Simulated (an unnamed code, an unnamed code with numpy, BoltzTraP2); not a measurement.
# HfPbS3 (invented, started as perovskite): Seebeck coefficient, 300 K against p-type doping, fitted and tested on a withheld row

System: HfPbS3 (invented, started as perovskite), 1 Pb, 1 Hf and 3 S in the cell, space group Pm-3m. Cell as run: a = 4.969, b = 4.969, c = 4.969 Å, angles 90.0, 90.0, 90.0°, 5 atoms. From the study “HfPbS3 (invented, started as perovskite): band edges, effective masses and transport”.

Method: DFT PBE, scalar-relativistic, plane waves, PAW (unnamed code). Settings shared by all rows: cutoff 420 eV. The valence top is 3-fold degenerate, so holes have several branches whose masses depend on direction. Spin–orbit coupling, left out here, would split a branch off, which lowers the hole density of states and the p-type Seebeck coefficient. At 300 K and 1e18 cm⁻³ the electrons give a Lorenz number of 3.35e-8 V²/K², against 1.86e-8 for one parabolic band: non-parabolic or further bands raise it, and so does an edge that the interpolation resolves poorly, so the value is rough. Semilocal functionals usually give gaps that are too small, and light masses that are too light along with them. Spin–orbit coupling is left out, which can shift and split bands of the heavier elements.

Boltzmann transport in rigid bands with a constant relaxation time, without phonon drag. Mean of the diagonal.

The table, with one value held back:

| p-type doping (cm⁻³) | Seebeck coefficient, 300 K (μV/K) |
| --- | --- |
| 1.000e17 | 870.0 |
| 1.000e18 | 671.6 |
| 3.000e18 | 576.9 |
| 1.000e19 | 473.2 |
| 3.000e19 | 378.5 |
| 1.000e20 | ? |
| 3.000e20 | 181.4 |
| 1.000e21 | 88.1 |

Choose a law, fit it, and give the withheld Seebeck coefficient, 300 K (p-type doping = 1.000e20 cm⁻³).

**Law.** For a non-degenerate semiconductor the Seebeck coefficient moves by (k/e) ln 10 = 198 μV/K for each decade of carriers, a straight line in log10 n. Only rows with |S| over 200 μV/K (a picked bound, near the onset of degeneracy) and past any maximum of |S| are used. In symbols, S = c0 + c1 log10 n, with Seebeck coefficient, 300 K in μV/K.

**Fit.** Least squares on 5 rows: the means are 18.3908 for log10 n and 594.04 for the value; the sums about the means are Sxx = 3.64543 and Sxy = -723.328. So c1 = Sxy/Sxx = -198.42 and c0 = 594.04 − c1 × 18.3908 = 4243.15.

| p-type doping (cm⁻³) | log10 n | computed | fit | computed − fit |
| --- | --- | --- | --- | --- |
| 1.000e17 | 17 | 870.0 | 870.01 | -0.01 |
| 1.000e18 | 18 | 671.6 | 671.59 | 0.01 |
| 3.000e18 | 18.477 | 576.9 | 576.94 | -0.04 |
| 1.000e19 | 19 | 473.2 | 473.17 | 0.03 |
| 3.000e19 | 19.477 | 378.5 | 378.52 | -0.02 |

The slope is -198 μV/K a decade, 100 % of the non-degenerate 198.

**Prediction.** At p-type doping = 1.000e20 cm⁻³, log10 n = 20, so the law predicts 274.75 μV/K. The computed value is 274.9 μV/K, 0.15 above the prediction (0.1 % of it). The row lies beyond the fitted rows, so this is an extrapolation. The miss is 5.6 times the rms residual of the fit, 0.03.

Measured cost of this study's runs, whether or not they are used above (unnamed code, PBE, HfPbS3, 5 atoms, cutoff 420 eV), all on 4 threads of Intel Xeon Platinum 8488C (Sapphire Rapids), shared host:

| run | k-mesh | dense mesh | runs | wall time |
| --- | --- | --- | --- | --- |
| SCF | 4×4×4 | – | 1 | 2.1 s |
| cell relaxation | 6×6×6 | – | 2 | 5.1 to 9.3 s each |
| SCF, dense-mesh levels and bands, from a saved state | 6×6×6 | 10×10×10 | 1 | 4.1 s |
| SCF and states at listed k-points, from a saved state | 6×6×6 | – | 3 | 1.9 to 10 s each |

[Hosts, paths, dates, database ids (printed as entryN), source tags and the programs' standing remarks are cut or masked in the printed files.]
